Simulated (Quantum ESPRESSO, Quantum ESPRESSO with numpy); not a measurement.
## LuBi (invented, zincblende type): |S| of electrons against n = N_ionised, fitted and tested on a withheld row

System: LuBi (invented, zincblende type), 1 Lu and 1 Bi in the cell, space group F-43m. Cell as run: a = 4.860, b = 4.860, c = 4.860 Å, angles 60.0, 60.0, 60.0°, 2 atoms. From the study “LuBi (invented, zincblende type): polar coupling, polarons and model mobilities”.

Method: DFT PBEsol, scalar-relativistic, plane waves, PseudoDojo norm-conserving pseudopotentials (Quantum ESPRESSO 7.5). Settings shared by all rows: cutoff 100 Ry, fixed occupations. The relaxation-time mobilities include in-scattering, computed again from the inputs after a first pass without it. The continuum model cannot tell whether a carrier traps itself on a few atoms, as holes do in many halides and oxides. Two models stand side by side: the polaron model dresses the carrier and counts polar modes alone, while the relaxation-time model keeps the bare mass and adds acoustic and impurity scattering, so their mobilities need not agree. Hellwarth's formula also reads low where kT is well under the phonon energy, by about 3kT/2ħω. These are closed-form models on parabolic, isotropic bands, good for trends.

Parabolic valleys; elastic rates added, polar scattering with in-scattering (Rode's ladder).

The table, with one value held back:

| n = N_ionised (cm⁻³) | \|S\| of electrons (μV/K) |
| --- | --- |
| 1.000e15 | 1187 |
| 1.000e16 | 989 |
| 1.000e17 | ? |
| 1.000e18 | 606 |
| 1.000e19 | 419 |
| 1.000e20 | 219 |

Q: Fit the rows given and predict the |S| of electrons at n = N_ionised = 1.000e17 cm⁻³.

**Law.** For a non-degenerate semiconductor the Seebeck coefficient moves by (k/e) ln 10 = 198 μV/K for each decade of carriers, a straight line in log10 n. Only rows with |S| over 200 μV/K (a picked bound, near the onset of degeneracy) and past any maximum of |S| are used. In symbols, S = c0 + c1 log10 n, with |S| of electrons in μV/K.

**Fit.** Least squares on 5 rows: the means are 17.6 for log10 n and 684 for the value; the sums about the means are Sxx = 17.2 and Sxy = -3314. So c1 = Sxy/Sxx = -192.67 and c0 = 684 − c1 × 17.6 = 4075.07.

| n = N_ionised (cm⁻³) | log10 n | computed | fit | computed − fit |
| --- | --- | --- | --- | --- |
| 1.000e15 | 15 | 1187 | 1185.0 | 2.0 |
| 1.000e16 | 16 | 989 | 992.4 | -3.4 |
| 1.000e18 | 18 | 606 | 607.0 | -1.0 |
| 1.000e19 | 19 | 419 | 414.3 | 4.7 |
| 1.000e20 | 20 | 219 | 221.7 | -2.7 |

The slope is -193 μV/K a decade, 97 % of the non-degenerate 198.

**Prediction.** At n = N_ionised = 1.000e17 cm⁻³, log10 n = 17, so the law predicts 799.7 μV/K. The computed value is 794 μV/K, 5.7 below the prediction (0.7 % of it). The row lies between fitted rows, so this is an interpolation. The miss is 1.9 times the rms residual of the fit, 3.0.

Wall times in the study that this comes from, which may hold more runs than are used here (PBEsol, LuBi, 2 atoms, cutoff 100 Ry), on shared hosts:

| program | run | k-mesh | dense mesh | hardware | runs | wall time |
| --- | --- | --- | --- | --- | --- | --- |
| Quantum ESPRESSO's pw.x | SCF | 4×4×4 | – | 4 MPI ranks of Arm Neoverse V1 | 1 | 15 s |
| Quantum ESPRESSO's pw.x | cell relaxation | 8×8×8 | – | 4 MPI ranks of Arm Neoverse V1 | 1 | 11 min |
| Quantum ESPRESSO's pw.x | SCF | 8×8×8 | – | 4 MPI ranks of Arm Neoverse V1 | 1 | 35 s |
| Quantum ESPRESSO's pw.x | states at fixed density | 16×16×16 | 16×16×16 | 4 MPI ranks of Arm Neoverse V1 | 1 | 79 s |
| Quantum ESPRESSO's pw.x | bands at fixed density | – | – | 4 MPI ranks of Arm Neoverse V1 | 8 | 4.4 to 99 s each |
| Quantum ESPRESSO's pw.x | SCF | 6×6×6 | – | 4 MPI ranks of Arm Neoverse V1 | 4 | 18 to 36 s each |
| Quantum ESPRESSO's pw.x | relaxation of atoms | 6×6×6 | – | 4 MPI ranks of Arm Neoverse V1 | 2 | 2.8 to 2.9 min each |
| Quantum ESPRESSO's ph.x | phonons by linear response | 8×8×8 | – | 4 MPI ranks of Arm Neoverse V1 | 1 | 24 min |
| Quantum ESPRESSO's dynmat.x | zone-centre modes, IR and Raman | 8×8×8 | – | 1 thread of Arm Neoverse V1 | 2 | 0.45 to 0.46 s each |

Each time is that of one step. Some steps read the files of earlier runs, which need not all be listed here.

[Hosts, paths, dates, database ids (printed as entryN), source tags and the programs' standing remarks are cut or masked in the printed files.]
